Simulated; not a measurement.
# Phonon-limited resistivity of BaNiAu in the AlB2 type

Wanted: the electron–phonon coupling λ, α²F(ω) and the phonon-limited resistivity of BaNiAu in the AlB2 type, on meshes from cheap to dear.

Program: an electronic-structure code. Level of theory: DFT PBE, scalar-relativistic, plane waves, PAW. Results are calculated unless marked as measured.

The structure was built from a prototype and need not be the compound's stable phase.

### 1. The starting structure

Symmetry: P-6m2, No. 187, hexagonal system. The conventional cell has a = 4.645 Å, b = 4.645 Å, c = 4.877 Å, α = 90.00°, β = 90.00°, γ = 120.00°. Ba has 6 Au at 3.62 Å and 6 Ni at 3.62 Å nearest. Nearest to Au lie 3 Ni at 2.68 Å and 6 Ba at 3.62 Å. Ni has 3 Au at 2.68 Å and 6 Ba at 3.62 Å nearest. Farther neighbours are not listed.

As a file:

```cif
data_structure
_symmetry_space_group_name_H-M 'P-6m2'
_symmetry_Int_Tables_number 187
_cell_length_a 4.6450
_cell_length_b 4.6450
_cell_length_c 4.8773
_cell_angle_alpha 90.000
_cell_angle_beta 90.000
_cell_angle_gamma 120.000
_cell_volume 91.14
loop_
_atom_site_label
_atom_site_type_symbol
_atom_site_symmetry_multiplicity
_atom_site_Wyckoff_symbol
_atom_site_fract_x
_atom_site_fract_y
_atom_site_fract_z
_atom_site_occupancy
Ba1 Ba 1 a 0.00000 0.00000 0.00000 1
Au1 Au 1 d 0.33333 0.66667 0.50000 1
Ni1 Ni 1 f 0.66667 0.33333 0.50000 1
```

### 2. Relaxing cell and atoms

The structure is brought to rest under this functional.

input.yaml

```yaml
crystal:
  lattice:
    - [4.64504, 0.0, 0.0]
    - [-2.32252, 4.02273, 0.0]
    - [0.0, 0.0, 4.8773]
  atoms:
    - { symbol: Ba, position: [0.0, 0.0, 0.0] }
    - { symbol: Au, position: [0.33333333, 0.66666667, 0.5] }
    - { symbol: Ni, position: [0.66666667, 0.33333333, 0.5] }
kpoints:
  mp_grid: { grid: [9, 9, 6] }
hamiltonian:
  xc: pbe
scf:
  occupations: { method: gaussian, width: 0.1 }
output:
  forces: true
  stress: true
  eigenvalues: true
relax:
  adjacent_minimum: "off"
  f_tol: 0.005
  max_steps: 80
  cell: { stress_tol: 0.05 }
```

The run is started by

```bash
> dft run input.yaml --threads 4 --pin off --max-ram 10240MiB --backend cpu --events-out ev --progress --plain --runs-dir out
```

Numbers of over 12 decimals in the logs are rounded to 6 here.

Output:

```text
Engine: dft, aarch64-unknown-linux-gnu
Pseudopotentials: kind: paw
Pseudopotential: Ba, paw, valence charge 10, recommended cutoff 420 eV (normal), Ba.paw
Pseudopotential: Au, paw, valence charge 19, recommended cutoff 420 eV (normal), Au.paw
Pseudopotential: Ni, paw, valence charge 18, recommended cutoff 420 eV (normal), Ni.paw
Functional definition: PBE
  parameter kappa = 0.804
  parameter beta = 0.066725
  exchange = pbe_x(kappa = kappa, mu = beta*pi^2/3)
  correlation = pbe_c(beta = beta)
Crystal: 3 atoms, lattice volume = 91.136 Å³
Basis set: ecut = 420 eV, 1787 PW (Γ), exchange–correlation on 64×64×72 points (8 copies of the dense FFT grid, shifted against one another)
Bands: 29, of which v1, the nominal top of the filled ones, is band 24 counted from 1 (23 counted from 0)
Symmetry: 12 space group operations
Space group: P-6m2 (ITA 187), of the structure as read, at distance tolerance 4.5e-5 Å
k-points: 48 of 486 (time reversal used)
Non-local potential: Ba, projectors of the file, l = 0: 3, l = 1: 2, l = 2: 2, l = 3: 2
Non-local potential: Au, projectors of the file, l = 0: 3, l = 1: 2, l = 2: 2, l = 3: 1
Non-local potential: Ni, projectors of the file, l = 0: 3, l = 1: 2, l = 2: 3, l = 3: 1
PAW form: soft (Blöchl's): semilocal exchange-correlation on the pseudo side does not see the compensation charge
PAW one-centre angular grid: Ba, 194 points (default); XC on 64 Gauss nodes
PAW one-centre angular grid: Au, 590 points (default); XC on 64 Gauss nodes
PAW one-centre angular grid: Ni, 590 points (default); XC on 64 Gauss nodes
Initial density: superposition of atomic densities (neutral atoms: chi_scale 0, normalization atom), corrected by the library's trained network
Initial wavefunctions: pseudopotential atomic-orbital guess
Functional: x = pbe(κ = 0.804, μ = 0.219515), c = pbe(β = 0.066725)
SCF iter   1: F=—  HF=-24939.331496 eV  |F-HF|=—  |Δ(HF+E_count)|=         —  Δρ=1.12e-2  dr2=9.24e-2  ethr=1.77e-3  ⟨swp⟩=7.7  Hψ=6866  notcnv=0
preconditioner: auto → Kerker (q_TF=auto, 2.443 Å⁻¹)  [metal: Δε(μ)=0.015 eV  Ē_g=7.195 eV  σ=0.100 eV  W_gap=0.09  n_scr=20 (ndim 8)  ℏωp=20.9 eV  f_vac=0.003  D(μ)=3.14/eV (n_scr^D=20)]
SCF iter   2: F=—  HF=-24939.323858 eV  |F-HF|=—  |Δ(HF+E_count)|=   7.64e-3  Δρ=5.65e-3  dr2=3.77e-2  ethr=1.97e-4  ⟨swp⟩=2.0  Hψ=1936  notcnv=0  defer=1
SCF iter   3: F=—  HF=-24939.321290 eV  |F-HF|=—  |Δ(HF+E_count)|=   2.57e-3  Δρ=7.05e-4  dr2=1.40e-3  ethr=8.02e-5  ⟨swp⟩=1.5  Hψ=1393  notcnv=0  defer=2
SCF iter   4: F=—  HF=-24939.321031 eV  |F-HF|=—  |Δ(HF+E_count)|=   2.59e-4  Δρ=3.32e-4  dr2=3.57e-4  ethr=2.97e-6  ⟨swp⟩=2.3  Hψ=2377  notcnv=0  defer=2
SCF iter   5: F=—  HF=-24939.320987 eV  |F-HF|=—  |Δ(HF+E_count)|=   4.34e-5  Δρ=2.35e-4  dr2=5.42e-5  ethr=7.61e-7  ⟨swp⟩=1.9  Hψ=1619  notcnv=0  defer=2
SCF iter   6: F=—  HF=-24939.320994 eV  |F-HF|=—  |Δ(HF+E_count)|=   6.39e-6  Δρ=7.19e-5  dr2=6.57e-6  ethr=1.15e-7  ⟨swp⟩=2.2  Hψ=2253  notcnv=0  defer=2
SCF iter   7: F=—  HF=-24939.320994 eV  |F-HF|=—  |Δ(HF+E_count)|=   7.34e-7  Δρ=3.25e-5  dr2=1.25e-6  ethr=1.40e-8  ⟨swp⟩=2.2  Hψ=2147  notcnv=0  defer=2
SCF iter   8: F=—  HF=-24939.320995 eV  |F-HF|=—  |Δ(HF+E_count)|=   1.73e-7  Δρ=1.13e-5  dr2=1.92e-7  ethr=2.66e-9  ⟨swp⟩=2.4  Hψ=2339  notcnv=0  defer=2
SCF iter   9: F=-24939.320995 eV  HF=-24939.320995 eV  |F-HF|=2.80e-9  |Δ(HF+E_count)|=   2.28e-8  Δρ=4.00e-6  dr2=2.02e-8  ethr=2.13e-10  ⟨swp⟩=9.7  Hψ=7099  notcnv=0
SCF 1 converged in 9 iterations: F = -24939.320995 eV  dr2 = 2.02e-8
  greatest PAW one-centre occupation: 1.001 electrons in one spin orbital (limit 2), on the Ni atom at site 2 (counted from 0), in its partial waves of l = 1
relax step   1: F+E_penalty+E_count = -24939.32099456 eV  Δ(F+E_penalty+E_count) = +0.000e0 eV  max|allowed force component| = 4.395e-17 eV/Å  Δτ_max = 0.0000 Å  P = -5.779 GPa  Ω = 91.136 Å³  (9 SCF iters, dr2 threshold 1.00e-7 eV, accepted)
Crystal: 3 atoms, lattice volume = 78.900 Å³
Basis set: ecut = 420 eV, 1545 PW (Γ), exchange–correlation on 64×64×72 points (8 copies of the dense FFT grid, shifted against one another)
Initial density: handed on by an earlier stage of this run
Initial wavefunctions: those handed on with the density
iter 1 solved again at ethr=2.93e-3 eV; its pass at ethr=3.10e-3 eV (dr2=1.38e0 eV) is discarded
SCF iter   1: F=—  HF=-24939.814391 eV  |F-HF|=—  |Δ(HF+E_count)|=         —  Δρ=3.48e-2  dr2=1.38e0  ethr=2.93e-3  ⟨swp⟩=1.0  Hψ=9272  notcnv=0
preconditioner: auto → Kerker (q_TF=auto, 2.503 Å⁻¹)  [metal: Δε(μ)=0.046 eV  Ē_g=7.484 eV  σ=0.100 eV  W_gap=0.26  n_scr=20 (ndim 8)  ℏωp=22.5 eV  f_vac=0.000  D(μ)=2.17/eV (n_scr^D=20)]
SCF iter   2: F=—  HF=-24939.651442 eV  |F-HF|=—  |Δ(HF+E_count)|=   1.63e-1  Δρ=1.33e-2  dr2=2.86e-1  ethr=2.93e-3  ⟨swp⟩=2.0  Hψ=2034  notcnv=0
SCF iter   3: F=—  HF=-24939.596677 eV  |F-HF|=—  |Δ(HF+E_count)|=   5.48e-2  Δρ=3.13e-3  dr2=1.85e-2  ethr=6.08e-4  ⟨swp⟩=2.0  Hψ=2641  notcnv=0  defer=44
SCF iter   4: F=—  HF=-24939.592432 eV  |F-HF|=—  |Δ(HF+E_count)|=   4.25e-3  Δρ=2.19e-3  dr2=4.24e-3  ethr=3.93e-5  ⟨swp⟩=2.1  Hψ=2005  notcnv=0  defer=44
SCF iter   5: F=—  HF=-24939.591874 eV  |F-HF|=—  |Δ(HF+E_count)|=   5.58e-4  Δρ=7.25e-4  dr2=3.55e-4  ethr=9.02e-6  ⟨swp⟩=2.3  Hψ=2142  notcnv=0  defer=44
SCF iter   6: F=—  HF=-24939.591827 eV  |F-HF|=—  |Δ(HF+E_count)|=   4.66e-5  Δρ=2.10e-4  dr2=5.54e-5  ethr=7.54e-7  ⟨swp⟩=2.2  Hψ=2276  notcnv=0  defer=44
SCF iter   7: F=—  HF=-24939.591828 eV  |F-HF|=—  |Δ(HF+E_count)|=   1.14e-6  Δρ=7.48e-5  dr2=4.84e-6  ethr=1.18e-7  ⟨swp⟩=2.0  Hψ=2304  notcnv=0  defer=45
SCF iter   8: F=—  HF=-24939.591828 eV  |F-HF|=—  |Δ(HF+E_count)|=   3.28e-8  Δρ=3.03e-5  dr2=7.77e-7  ethr=1.03e-8  ⟨swp⟩=2.0  Hψ=2438  notcnv=0  defer=45
SCF iter   9: F=-24939.591828 eV  HF=-24939.591828 eV  |F-HF|=9.01e-8  |Δ(HF+E_count)|=   3.24e-7  Δρ=1.55e-5  dr2=2.28e-7  ethr=6.38e-10  ⟨swp⟩=11.4  Hψ=7521  notcnv=0
SCF 2 converged in 9 iterations: F = -24939.591828 eV  dr2 = 2.28e-7
relax step   2: F+E_penalty+E_count = -24939.59182825 eV  Δ(F+E_penalty+E_count) = -2.708e-1 eV  max|allowed force component| = 5.782e-17 eV/Å  Δτ_max = 0.0000 Å  P = -0.468 GPa  Ω = 78.900 Å³  energy of the carried Pulay correction = +1.495e-3 eV  (9 SCF iters, dr2 threshold 3.00e-7 eV, accepted)
Crystal: 3 atoms, lattice volume = 77.814 Å³
Basis set: ecut = 420 eV, 1509 PW (Γ), exchange–correlation on 64×64×72 points (8 copies of the dense FFT grid, shifted against one another)
iter 1 solved again at ethr=3.32e-5 eV; its pass at ethr=3.10e-3 eV (dr2=1.56e-2 eV) is discarded
SCF iter   1: F=—  HF=-24939.596711 eV  |F-HF|=—  |Δ(HF+E_count)|=         —  Δρ=4.07e-3  dr2=1.56e-2  ethr=3.32e-5  ⟨swp⟩=2.9  Hψ=8141  notcnv=0
preconditioner: auto → Kerker (q_TF=auto, 2.508 Å⁻¹)  [metal: Δε(μ)=0.048 eV  Ē_g=7.678 eV  σ=0.100 eV  W_gap=0.26  n_scr=20 (ndim 8)  ℏωp=22.7 eV  f_vac=0.000  D(μ)=2.41/eV (n_scr^D=20)]
SCF iter   2: F=—  HF=-24939.595230 eV  |F-HF|=—  |Δ(HF+E_count)|=   1.48e-3  Δρ=1.62e-3  dr2=3.30e-3  ethr=3.32e-5  ⟨swp⟩=1.1  Hψ=1399  notcnv=0
SCF iter   3: F=—  HF=-24939.594677 eV  |F-HF|=—  |Δ(HF+E_count)|=   5.53e-4  Δρ=3.73e-4  dr2=1.93e-4  ethr=7.02e-6  ⟨swp⟩=2.2  Hψ=2113  notcnv=0
SCF iter   4: F=—  HF=-24939.594660 eV  |F-HF|=—  |Δ(HF+E_count)|=   1.64e-5  Δρ=2.63e-4  dr2=4.70e-5  ethr=4.11e-7  ⟨swp⟩=2.1  Hψ=2231  notcnv=0
SCF iter   5: F=—  HF=-24939.594656 eV  |F-HF|=—  |Δ(HF+E_count)|=   4.27e-6  Δρ=6.00e-5  dr2=3.58e-6  ethr=1.00e-7  ⟨swp⟩=1.6  Hψ=1532  notcnv=0
SCF iter   6: F=—  HF=-24939.594655 eV  |F-HF|=—  |Δ(HF+E_count)|=   6.90e-7  Δρ=2.15e-5  dr2=6.90e-7  ethr=7.62e-9  ⟨swp⟩=2.2  Hψ=2332  notcnv=0
SCF iter   7: F=-24939.594655 eV  HF=-24939.594655 eV  |F-HF|=3.70e-8  |Δ(HF+E_count)|=   5.71e-8  Δρ=9.90e-6  dr2=9.45e-8  ethr=6.38e-10  ⟨swp⟩=7.6  Hψ=7520  notcnv=0
SCF 3 converged in 7 iterations: F = -24939.594655 eV  dr2 = 9.45e-8
relax step   3: F+E_penalty+E_count = -24939.59465503 eV  Δ(F+E_penalty+E_count) = -2.827e-3 eV  max|allowed force component| = 6.091e-17 eV/Å  Δτ_max = 0.0000 Å  P = +0.154 GPa  Ω = 77.814 Å³  energy of the carried Pulay correction = +1.628e-3 eV  (7 SCF iters, dr2 threshold 3.00e-7 eV, accepted)
[...]
relax step   4: F+E_penalty+E_count = -24939.59486802 eV  Δ(F+E_penalty+E_count) = -2.130e-4 eV  max|allowed force component| = 9.175e-17 eV/Å  Δτ_max = 0.0000 Å  P = +0.005 GPa  Ω = 77.969 Å³  energy of the carried Pulay correction = +1.604e-3 eV  (6 SCF iters, dr2 threshold 1.36e-7 eV, accepted)
Basis set: ecut = 420 eV, 1509 PW (Γ), exchange–correlation on 60×60×64 points (8 copies of the dense FFT grid, shifted against one another)
Initial wavefunctions: pseudopotential atomic-orbital guess (no wavefunctions were taken with the density)
iter 1 solved again at ethr=9.75e-6 eV; its pass at ethr=3.10e-3 eV (dr2=4.58e-3 eV) is discarded
SCF iter   1: F=—  HF=-24939.592751 eV  |F-HF|=—  |Δ(HF+E_count)|=         —  Δρ=2.34e-4  dr2=8.44e-6  ethr=9.75e-6  ⟨swp⟩=3.0  Hψ=9545  notcnv=0
eigensolver tolerance schedule: the retry pair's looser diagonalisation over-reported the residual by 541.85 of it (diagonalisation noise at an unbounded share of the residual, at the tolerance the schedule requests for it); recorded, not acted on — ethr = c·dr2/N_el stays at c = 1.0e-1
preconditioner: auto → Kerker (q_TF=auto, 2.508 Å⁻¹)  [metal: Δε(μ)=0.048 eV  Ē_g=7.683 eV  σ=0.100 eV  W_gap=0.26  n_scr=20 (ndim 8)  ℏωp=22.6 eV  f_vac=0.000  D(μ)=2.47/eV (n_scr^D=20)]
SCF iter   2: F=—  HF=-24939.592750 eV  |F-HF|=—  |Δ(HF+E_count)|=   1.10e-6  Δρ=1.83e-4  dr2=1.28e-5  ethr=1.80e-8  ⟨swp⟩=3.8  Hψ=2994  notcnv=0
SCF iter   3: F=—  HF=-24939.592739 eV  |F-HF|=—  |Δ(HF+E_count)|=   1.18e-5  Δρ=2.70e-5  dr2=1.48e-7  ethr=1.80e-8  ⟨swp⟩=2.0  Hψ=1720  notcnv=0
SCF iter   4: F=—  HF=-24939.592759 eV  |F-HF|=—  |Δ(HF+E_count)|=   2.02e-5  Δρ=1.02e-5  dr2=6.33e-8  ethr=3.15e-10  ⟨swp⟩=2.7  Hψ=2562  notcnv=0
SCF iter   5: F=—  HF=-24939.592759 eV  |F-HF|=—  |Δ(HF+E_count)|=   2.80e-8  Δρ=5.44e-6  dr2=2.36e-8  ethr=1.35e-10  ⟨swp⟩=2.5  Hψ=2341  notcnv=0
SCF iter   6: F=—  HF=-24939.592759 eV  |F-HF|=—  |Δ(HF+E_count)|=  8.51e-10  Δρ=8.02e-7  dr2=7.09e-10  ethr=5.03e-11  ⟨swp⟩=1.3  Hψ=1409  notcnv=0
SCF iter   7: F=—  HF=-24939.592759 eV  |F-HF|=—  |Δ(HF+E_count)|=  1.24e-10  Δρ=2.31e-7  dr2=1.11e-10  ethr=1.51e-12  ⟨swp⟩=2.6  Hψ=2488  notcnv=0
SCF iter   8: F=-24939.592759 eV  HF=-24939.592759 eV  |F-HF|=3.64e-12  |Δ(HF+E_count)|=  1.46e-11  Δρ=8.70e-8  dr2=8.45e-12  ethr=1.00e-12  ⟨swp⟩=7.5  Hψ=7351  notcnv=0
SCF 5 converged in 8 iterations: F = -24939.592759 eV  dr2 = 8.45e-12
relax step   5: F+E_penalty+E_count = -24939.59275874 eV  Δ(F+E_penalty+E_count) = +2.109e-3 eV  max|allowed force component| = 1.195e-16 eV/Å  Δτ_max = 0.0000 Å  P = +0.011 GPa  Ω = 77.969 Å³  stress off target by 1.80e-2 GPa  SCF on the basis re-selected at this cell (its energy is not comparable with the rows above)  (8 SCF iters)
basis re-selected at this cell: Δ(F+E_penalty+E_count) = +2.109e-3 eV, ΔP = +0.007 GPa vs the last step (what re-selecting the basis moved, of the pressure what is left beyond the Pulay correction that the steps carried, after the strain that the cell walked since its last selection, with what the two solves' SCF thresholds leave and, on support functions, any second-order correction that the steps lacked; it is no measure of the basis error at this ecutwfc). The dense FFT grid was sized anew with the basis: this SCF ran on 30×30×32 points, the steps before it on 32×32×36, so part of this shift can come from that change (see relax.cell in the input reference). [rest of the remark cut]
SCF converged after 8 iterations
Free energy (F): -24939.592759 eV
Harris-Foulkes:  -24939.592759 eV  (|F-HF|=3.64e-12)
Internal energy: -24939.580417 eV  (E = F + TS)
E sigma→0 (E₀):  -24939.586588 eV
Entropy (-TS):   -0.012341 eV (-4.114 meV/atom)
Fermi energy:    11.578610 eV
--- Per-component energies (eV) ---
  E_band       = -787.388082
  E_kinetic    = 1058.337124
  E_local      = -8260.002963  (includes V_loc(G=0)·N_el)
  E_nonlocal   = 772.248590
  E_hartree    = 3548.455155
  E_xc         = -480.201278
  E_vxc        = -519.110413  (∫ρ·V_xc dr)
  E_paw        = -16568.745619  (= ΣΔE_a)
  E_vpaw       = -935.772798  (= ΣTr[D̂ρ^β])
  E_aug_tail   = 0.001939  (compensation charges beyond the density's cutoff)
  E_ewald      = -5009.673364
  E_smearing   = -0.012341  (= −TS)
  E_closure    = -0.000000  (closes the sum)
  Σ components = -24939.592759   (vs F -24939.592759, Δ=0.00e0)
--- Forces (eV/Å), atoms counted from 1 ---
  atom   1  Ba    -0.00000000    -0.00000000    -0.00000000
  atom   2  Au    -0.00000000    -0.00000000    -0.00000000
  atom   3  Ni     0.00000000     0.00000000     0.00000000
  max |Σ_I F_I| component: 8.56e-17 eV/Å
--- Stress (GPa, compression-positive) ---
        0.017975       0.000000      -0.000000
        0.000000       0.017975       0.000000
       -0.000000       0.000000      -0.001535
  P = ⅓ Tr σ = 0.0115 GPa (0.115 kbar)
--- Band table (eV; the first three rows and the last of 48) ---
  k-point 0: bands = [... 20 lower, 10.4487, 10.7082, 10.7082, 13.4426, 13.4426, 13.4561, 14.2296, 16.4082, ... 1 higher]
  k-point 1: bands = [... 20 lower, 10.4855, 10.7307, 10.7307, 12.5126, 13.7071, 13.7071, 14.6511, 16.3197, ... 1 higher]
  k-point 2: bands = [... 20 lower, 10.3991, 10.7609, 10.7609, 11.1611, 14.4102, 14.4102, 15.5244, 15.8919, ... 1 higher]
  k-point 47: bands = [... 20 lower, 10.8028, 10.8197, 10.9145, 11.3136, 12.7209, 12.8705, 13.0128, 16.7076, ... 1 higher]
--- Relaxed structure (4 steps of the walk, 4 accepted, 1 SCFs on fresh bases) ---
  F+E_penalty+E_count = -24939.59275874 eV   max|allowed force component| = 1.195e-16 eV/Å   (the final SCF, on the basis selected at the relaxed cell)
  cell:  # Å, volume = 77.9690 Å³
    - [4.433602, 0.0, 0.0]
    - [-2.216801, 3.839612, 0.0]
    - [0.0, 0.0, 4.580133]
  atoms:
    - { symbol: Ba, position: [0, 0, 0.0] }
    - { symbol: Au, position: [0.333333, 0.666667, 0.500000] }
    - { symbol: Ni, position: [0.666667, 0.333333, 0.500000] }
```

It took 17 s on 4 threads of Arm Neoverse V2, shared host; peak memory 0.48 GiB; 64 s of CPU time.

This run has no spin polarisation, although Ni can carry a moment.

Relaxation path:

```csv
step,energy less that of the first step (eV),largest force component (eV/Å),pressure (GPa),volume (Å³)
1,0.0000,0.0000,-5.78,91.14
2,-0.2708,0.0000,-0.47,78.90
3,-0.2737,0.0000,0.15,77.81
4,-0.2739,0.0000,0.00,77.97
5*,-0.2718,0.0000,0.01,77.97
```

Relaxation steps marked * repeat the geometry before them on a plane-wave basis chosen anew for their cell, so energy and pressure can jump there.

Forces are held to the 12 operations that the run works with; a distortion that breaks them can't arise in this run.

```csv
"conventional cell, symmetrised",before,after,change
a (Å),4.645,4.434,-4.6 %
b (Å),4.645,4.434,-4.6 %
c (Å),4.877,4.580,-6.1 %
volume (Å³/atom),30.38,25.99,-14.4 %
```

The relaxed structure:

```cif
data_structure
_symmetry_space_group_name_H-M 'P 1'
_symmetry_Int_Tables_number 1
_cell_length_a 4.4336
_cell_length_b 4.4336
_cell_length_c 4.5801
_cell_angle_alpha 90.000
_cell_angle_beta 90.000
_cell_angle_gamma 120.000
_cell_volume 77.97
loop_
_atom_site_label
_atom_site_type_symbol
_atom_site_fract_x
_atom_site_fract_y
_atom_site_fract_z
_atom_site_occupancy
Ba1 Ba 0.00000 0.00000 0.00000 1
Au2 Au 0.33333 0.66667 0.50000 1
Ni3 Ni 0.66667 0.33333 0.50000 1
```

This step gave:

```
pressure          : 0.01147 GPa
volume per atom   : 25.99 Å³
metallic on mesh  : yes
gap on the k-mesh : 0 eV
```

The largest force is now zero by symmetry and the largest stress component 0.018 GPa.

### 3. Relaxation

The relaxation is repeated from the new cell as a check.

input.yaml, the sections that differ from step 2:

```yaml
crystal:
  lattice:
    - [4.4336017359, 0.0, 0.0]
    - [-2.2168008679, 3.8396117335, 0.0]
    - [0.0, 0.0, 4.5801325469]
  atoms:
    - { symbol: Ba, position: [0.0, 0.0, 0.0] }
    - { symbol: Au, position: [0.3333333333, 0.6666666667, 0.5] }
    - { symbol: Ni, position: [0.6666666667, 0.3333333333, 0.5] }
# kpoints, hamiltonian, scf, output, relax: as in step 2
```

Output:

```text
[the first part of the log is left out]
  E_vxc        = -519.110411  (∫ρ·V_xc dr)
  E_paw        = -16568.745626  (= ΣΔE_a)
  E_vpaw       = -935.772799  (= ΣTr[D̂ρ^β])
  E_aug_tail   = 0.001939  (compensation charges beyond the density's cutoff)
  E_ewald      = -5009.673364
  E_smearing   = -0.012341  (= −TS)
  E_closure    = 0.000000  (closes the sum)
  Σ components = -24939.592759   (vs F -24939.592759, Δ=0.00e0)
[...]
--- Stress (GPa, compression-positive) ---
        0.017970       0.000000       0.000000
        0.000000       0.017970       0.000000
        0.000000       0.000000      -0.001531
  P = ⅓ Tr σ = 0.0115 GPa (0.115 kbar)
--- Band table (eV; the first three rows and the last of 48) ---
[...]
--- Relaxed structure (1 steps of the walk, 1 accepted, 1 SCFs on fresh bases) ---
[...]
cell:  # Å, volume = 77.9690 Å³
    - [4.433602, -2.8867560987458007e-11, 0.0]
    - [-2.216801, 3.839612, 0.0]
    - [0.0, 0.0, 4.5801325469]
  atoms:
    - { symbol: Ba, position: [0.0, 0.0, 0.0] }
    - { symbol: Au, position: [0.333333, 0.666667, 0.500000] }
    - { symbol: Ni, position: [0.666667, 0.333333, 0.500000] }
```

The job ended after 6.1 s (4 threads; peak memory 0.45 GiB; 23 s of CPU time).

Little changed from the start: no atom moved by 0.005 Å and no cell edge by 0.1 %.

The largest force is now zero by symmetry and the largest stress component 0.018 GPa.

### 4. Tight relaxation

No force is left; the cell is relaxed once more with another smearing and tight thresholds.

input.yaml, the sections that differ from step 3:

```yaml
scf:
  occupations: { method: methfessel_paxton, width: 0.2 }
relax:
  adjacent_minimum: "off"
  f_tol: 0.001
  max_steps: 60
  cell: { stress_tol: 0.01 }
# crystal, kpoints, hamiltonian, output: as in step 3
```

Output:

```text
[the first part of the log is left out]
  E_vxc        = -519.108770  (∫ρ·V_xc dr)
  E_paw        = -16568.768939  (= ΣΔE_a)
  E_vpaw       = -935.815637  (= ΣTr[D̂ρ^β])
  E_aug_tail   = 0.001939  (compensation charges beyond the density's cutoff)
  E_ewald      = -5010.258556
  E_smearing   = -0.002926  (= −TS)
  E_closure    = 0.000000  (closes the sum)
  Σ components = -24939.586987   (vs F -24939.586987, Δ=0.00e0)
[...]
--- Stress (GPa, compression-positive) ---
        0.007792       0.000000       0.000000
        0.000000       0.007792       0.000000
        0.000000       0.000000      -0.009526
  P = ⅓ Tr σ = 0.0020 GPa (0.020 kbar)
--- Band table (eV; the first three rows and the last of 48) ---
[...]
--- Relaxed structure (2 steps of the walk, 2 accepted, 1 SCFs on fresh bases) ---
[...]
cell:  # Å, volume = 77.9718 Å³
    - [4.434523, -2.887355898745663e-11, 0.0]
    - [-2.217261, 3.840410, 0.0]
    - [0.0, 0.0, 4.578391]
  atoms:
    - { symbol: Ba, position: [0, 0, 0.0] }
    - { symbol: Au, position: [0.333333, 0.666667, 0.5] }
    - { symbol: Ni, position: [0.666667, 0.333333, 0.5] }
```

Wall time 8.5 s (4 threads); peak memory 0.45 GiB.

Little changed from the start: no atom moved by 0.005 Å and no cell edge by 0.1 %.

Numbers from this step:

| Item | Value |
| --- | --- |
| pressure | 0.002020 GPa |

The largest force is now zero by symmetry and the largest stress component 0.0095 GPa, small enough for phonons.

(Part 1 of 3 ends here.)

[Logs are printed without paths, hosts, clocks, repeated set-up lines and the standing remarks that a program may print on its own settings, such as how far it seeks lower states.]

[Hosts, paths, dates, database ids (printed as entryN), source tags and the programs' standing remarks are cut or masked in the printed files.]
